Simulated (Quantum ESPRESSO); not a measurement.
# Thickness dependence of 1T-BiTeI, part 6 of 7

What does each added layer of 1T-BiTeI bring in screening, and what does it do to the gap?

Quantum ESPRESSO 7.5; plane-wave DFT, PBE, GBRV ultrasoft pseudopotentials.

So far. Step 8 (Band structure, 1 layer: no field): Along this path the valence top lies between K and Γ and the conduction bottom at Γ. Step 10 (Relaxing cell and ions, 2 layers):  The last row is no step: it is a fresh SCF in the final cell with a new plane-wave basis, +0 meV from the row before.

### 11. Ground state, 2 layers: no field

Level of this step: plane-wave DFT, PBE, GBRV ultrasoft pseudopotentials (Quantum ESPRESSO 7.5).

Input file n2.f0.in:

```
&control
  prefix = 'n2.f0'
  outdir = './out'
  pseudo_dir = './pseudo'
  calculation = 'scf'
  tprnfor = .true.
  tefield = .true.
  dipfield = .true.
/
&system
  ibrav = 0
  nat = 6
  ntyp = 3
  ecutwfc = 40
  ecutrho = 200
  occupations = 'smearing'
  smearing = 'fd'
  degauss = 0.004
  edir = 3
  emaxpos = 0.97
  eopreg = 0.04
  eamp = 0.0
  nbnd = 32
/
&electrons
  conv_thr = 1e-09
  mixing_beta = 0.4
  electron_maxstep = 120
  mixing_mode = 'plain'
/
ATOMIC_SPECIES
  I   126.9045  i_pbe_v1.uspp.F.UPF
  Bi  208.9804  bi_pbe_v1.uspp.F.UPF
  Te  127.6000  te_pbe_v1.uspp.F.UPF
CELL_PARAMETERS angstrom
  4.34585969500000 0.00000000000000 0.00000000000000
  -2.17292984700000 3.76362489700000 0.00000000000000
  0.00000000000000 0.00000000000000 26.75129627700000
ATOMIC_POSITIONS crystal
  I   0.666666666700 0.333333333300 0.299068723000
  Bi  0.000000000000 0.000000000000 0.376968571600
  Te  0.333333333300 0.666666666700 0.441520552800
  I   0.666666666700 0.333333333300 0.555743171700
  Bi  0.000000000000 0.000000000000 0.633792415200
  Te  0.333333333300 0.666666666700 0.698307313700
K_POINTS automatic
  6 6 1 0 0 0
```

Launch:

```sh
OMP_NUM_THREADS=1 mpirun -n 4 pw.x -nk 2 -in n2.f0.in > n2.f0.out
```

The log of the run:

```text
[banner, memory and clock lines left out]
Program PWSCF v.7.5 starts
[...]
number of electrons       =        56.00
     number of Kohn-Sham states=           32
     kinetic-energy cutoff     =      40.0000  Ry
     charge density cutoff     =     200.0000  Ry
[...]
number of k points=    20  Fermi-Dirac smearing, width (Ry)=  0.0040
[...]
Dense  grid:   141005 G-vectors     FFT dimensions: (  40,  40, 240)
[...]
negative rho (up, down):  9.234E-02 0.000E+00
[...]
Starting wfcs are   34 randomized atomic wfcs
[...]
negative rho (up, down):  8.770E-02 0.000E+00
[...]
estimated scf accuracy    <       1.11299635 Ry
[...]
negative rho (up, down):  8.680E-02 0.000E+00
[...]
estimated scf accuracy    <     124.14046346 Ry
[...]
negative rho (up, down):  8.743E-02 0.000E+00
[...]
estimated scf accuracy    <       3.69838608 Ry
[...]
negative rho (up, down):  8.744E-02 0.000E+00
[...]
estimated scf accuracy    <       0.20146450 Ry
[...]
negative rho (up, down):  8.750E-02 0.000E+00
[...]
estimated scf accuracy    <       0.09620206 Ry
[...]
negative rho (up, down):  8.761E-02 0.000E+00
[...]
estimated scf accuracy    <       0.01883942 Ry
[...]
negative rho (up, down):  8.810E-02 0.000E+00
[...]
estimated scf accuracy    <       0.01229394 Ry
[...]
negative rho (up, down):  8.856E-02 0.000E+00
[...]
estimated scf accuracy    <       0.00423834 Ry
[...]
negative rho (up, down):  8.870E-02 0.000E+00
[...]
estimated scf accuracy    <       0.00206967 Ry
[...]
negative rho (up, down):  8.878E-02 0.000E+00
[...]
estimated scf accuracy    <       0.00126811 Ry
[...]
negative rho (up, down):  8.913E-02 0.000E+00
[...]
estimated scf accuracy    <       0.00071900 Ry
[...]
negative rho (up, down):  8.927E-02 0.000E+00
[...]
estimated scf accuracy    <       0.00012650 Ry
[...]
negative rho (up, down):  8.922E-02 0.000E+00
[...]
estimated scf accuracy    <       0.00000150 Ry
[...]
negative rho (up, down):  8.922E-02 0.000E+00
[...]
estimated scf accuracy    <       0.00000134 Ry
[...]
negative rho (up, down):  8.922E-02 0.000E+00
[...]
estimated scf accuracy    <       0.00000010 Ry
[...]
negative rho (up, down):  8.922E-02 0.000E+00
[...]
estimated scf accuracy    <       0.00000014 Ry
[...]
negative rho (up, down):  8.922E-02 0.000E+00
[...]
estimated scf accuracy    <       0.00000001 Ry
[...]
negative rho (up, down):  8.922E-02 0.000E+00
[...]
Total length         48.5305 bohr
[...]
estimated scf accuracy    <          5.3E-09 Ry
[...]
negative rho (up, down):  8.922E-02 0.000E+00
[...]
Computed dipole along edir(3) :
        Dipole                0.1359 Ry au,          0.3455 Debye
        Dipole field          0.0006 Ry au,
        Potential amp.       -0.0562 Ry
        Total length         48.5305 bohr
[...]
the Fermi energy is     0.8873 ev
!    total energy              =    -555.00430237 Ry
     estimated scf accuracy    <          4.4E-10 Ry
     smearing contrib. (-TS)   =      -0.00000010 Ry
     internal energy E=F+TS    =    -555.00430227 Ry
[...]
one-electron contribution =   -1696.28677318 Ry
     hartree contribution      =     863.93843484 Ry
     xc contribution           =    -254.85604946 Ry
     ewald contribution        =     532.20000688 Ry
     electric field correction =       0.00007865 Ry
     convergence has been achieved in  19 iterations
     negative rho (up, down):  8.922E-02 0.000E+00
[...]
Total force =     0.006215     Total SCF correction =     0.000089
[...]
```

Run time: 1.8 min. Hardware: 4 MPI ranks of Arm Neoverse V1, shared host; peak memory 0.84 GiB.

Read from the output:

| Item | Value |
| --- | --- |
| free energy | -7551.2182 eV |
| Fermi energy | 0.8873 eV |
| dipole along the normal | 0.07193 e·Å |
| valence top, on the run's zero | 0.1830 eV |
| conduction bottom, on the run's zero | 1.488 eV |
| gap by band count | 1.305 eV |

### 12. Potential by pp.x, 2 layers

Input file n2.f0.pot.in:

```
&inputpp
  prefix = 'n2.f0'
  outdir = './out'
  filplot = 'n2.f0.pot.dat'
  plot_num = 11
/
```

Launch:

```sh
OMP_NUM_THREADS=1 mpirun -n 4 pp.x -in n2.f0.pot.in > n2.f0.pot.out
```

Run time: 1.4 s. Hardware: 4 MPI ranks; peak memory 0.15 GiB; 5.5 s of CPU time.

This step gave:

```
slope of the potential above                                          : 9.97e-5 eV/Å
upper vacuum line continued to the top atoms, over the valence top    : 5.153 eV
slope of the potential below                                          : -3.35e-5 eV/Å
lower vacuum line continued to the bottom atoms, over the valence top : 5.950 eV
vacuum level at the upper face over the valence top of the mesh       : 5.154 eV
vacuum level at the lower face over the valence top of the mesh       : 5.950 eV
```

### 13. Ground state, 2 layers: field 0.1 V/Å

n2.f1.in, as its differences from the input of step 11:

```diff
@@ -1,3 +1,3 @@
 &control
-  prefix = 'n2.f0'
+  prefix = 'n2.f1'
   outdir = './out'
@@ -21,3 +21,3 @@
   eopreg = 0.04
-  eamp = 0.0
+  eamp = 0.00194469
   nbnd = 32
@@ -29,2 +29,3 @@
   mixing_mode = 'plain'
+  startingpot = 'file'
 /
```

Launch:

```sh
cp -r out/n2.f0.save out/n2.f1.save
OMP_NUM_THREADS=1 mpirun -n 4 pw.x -nk 2 -in n2.f1.in > n2.f1.out
```

The log of the run:

```text
[banner, memory and clock lines left out]
Program PWSCF v.7.5 starts
[...]
number of electrons       =        56.00
     number of Kohn-Sham states=           32
     kinetic-energy cutoff     =      40.0000  Ry
     charge density cutoff     =     200.0000  Ry
[...]
number of k points=    20  Fermi-Dirac smearing, width (Ry)=  0.0040
[...]
Dense  grid:   141005 G-vectors     FFT dimensions: (  40,  40, 240)
[...]
The initial density is read from file :
[...]
negative rho (up, down):  8.922E-02 0.000E+00
[...]
Starting wfcs are   34 randomized atomic wfcs
[...]
negative rho (up, down):  8.936E-02 0.000E+00
[...]
estimated scf accuracy    <       0.05994192 Ry
[...]
negative rho (up, down):  8.942E-02 0.000E+00
[...]
estimated scf accuracy    <      11.07132883 Ry
[...]
negative rho (up, down):  8.934E-02 0.000E+00
[...]
estimated scf accuracy    <       0.01936502 Ry
[...]
negative rho (up, down):  8.932E-02 0.000E+00
[...]
estimated scf accuracy    <       0.01066439 Ry
[...]
negative rho (up, down):  8.931E-02 0.000E+00
[...]
estimated scf accuracy    <       0.00954660 Ry
[...]
negative rho (up, down):  8.930E-02 0.000E+00
[...]
estimated scf accuracy    <       0.00646686 Ry
[...]
negative rho (up, down):  8.930E-02 0.000E+00
[...]
estimated scf accuracy    <       0.00349448 Ry
[...]
negative rho (up, down):  8.929E-02 0.000E+00
[...]
estimated scf accuracy    <       0.00260845 Ry
[...]
negative rho (up, down):  8.928E-02 0.000E+00
[...]
estimated scf accuracy    <       0.00203683 Ry
[...]
negative rho (up, down):  8.924E-02 0.000E+00
[...]
estimated scf accuracy    <       0.00168438 Ry
[...]
negative rho (up, down):  8.923E-02 0.000E+00
[...]
estimated scf accuracy    <       0.00004973 Ry
[...]
negative rho (up, down):  8.923E-02 0.000E+00
[...]
estimated scf accuracy    <       0.00000128 Ry
[...]
negative rho (up, down):  8.923E-02 0.000E+00
[...]
estimated scf accuracy    <       0.00000051 Ry
[...]
negative rho (up, down):  8.923E-02 0.000E+00
[...]
estimated scf accuracy    <       0.00000007 Ry
[...]
negative rho (up, down):  8.923E-02 0.000E+00
[...]
estimated scf accuracy    <       0.00000003 Ry
[...]
negative rho (up, down):  8.923E-02 0.000E+00
[...]
estimated scf accuracy    <          7.1E-09 Ry
[...]
negative rho (up, down):  8.923E-02 0.000E+00
[...]
estimated scf accuracy    <          2.0E-09 Ry
[...]
negative rho (up, down):  8.923E-02 0.000E+00
[...]
Computed dipole along edir(3) :
        Dipole                0.3455 Ry au,          0.8782 Debye
        Dipole field          0.0015 Ry au,
        E field amplitude [Ha a.u.]:  1.9447E-03
        Potential amp.        0.0460 Ry
        Total length         48.5305 bohr
[...]
the Fermi energy is     0.9012 ev
!    total energy              =    -555.00523883 Ry
     estimated scf accuracy    <          9.2E-11 Ry
     smearing contrib. (-TS)   =      -0.00000006 Ry
     internal energy E=F+TS    =    -555.00523877 Ry
[...]
one-electron contribution =   -1696.29946971 Ry
     hartree contribution      =     863.95203320 Ry
     xc contribution           =    -254.85697336 Ry
     ewald contribution        =     532.20000688 Ry
     electric field correction =      -0.00083579 Ry
     convergence has been achieved in  18 iterations
     negative rho (up, down):  8.923E-02 0.000E+00
[...]
Total force =     0.006443     Total SCF correction =     0.000039
[...]
```

Elapsed: 1.8 min, on 4 MPI ranks; peak memory 0.87 GiB.

Read from the output:

```
free energy                          : -7551.2310 eV
Fermi energy                         : 0.9012 eV
dipole along the normal              : 0.1828 e·Å
valence top, on the run's zero       : 0.1718 eV
conduction bottom, on the run's zero : 1.527 eV
gap by band count                    : 1.355 eV
```

### 14. Potential by pp.x, 2 layers

Input file n2.f1.pot.in:

```
&inputpp
  prefix = 'n2.f1'
  outdir = './out'
  filplot = 'n2.f1.pot.dat'
  plot_num = 11
/
```

Launch:

```sh
OMP_NUM_THREADS=1 mpirun -n 4 pp.x -in n2.f1.pot.in > n2.f1.pot.out
```

Wall time 1.4 s (4 MPI ranks); peak memory 0.15 GiB; 5.5 s of CPU time.

This step gave:

| Quantity | Value |
| --- | --- |
| slope of the potential above | 0.1001 eV/Å |
| upper vacuum line continued to the top atoms, over the valence top | 5.095 eV |
| slope of the potential below | 0.09996 eV/Å |
| lower vacuum line continued to the bottom atoms, over the valence top | 6.050 eV |

The slope in the vacuum is 0.100 eV/Å for an applied 0.10 V/Å, as it should be.

(Continued in part 7 of 7.)

[Logs are printed without paths, hosts, clocks, repeated set-up lines and the standing remarks that a program may print on its own settings, such as how far it seeks lower states.]

[Hosts, paths, dates, database ids (printed as entryN), source tags and the programs' standing remarks are cut or masked in the printed files.]

[Maps of the electrostatic potential energy from the unnamed code leave out the sawtooth potential of an applied field or a dipole correction, so their vacuum need not be flat; planar profiles and work functions include it.]
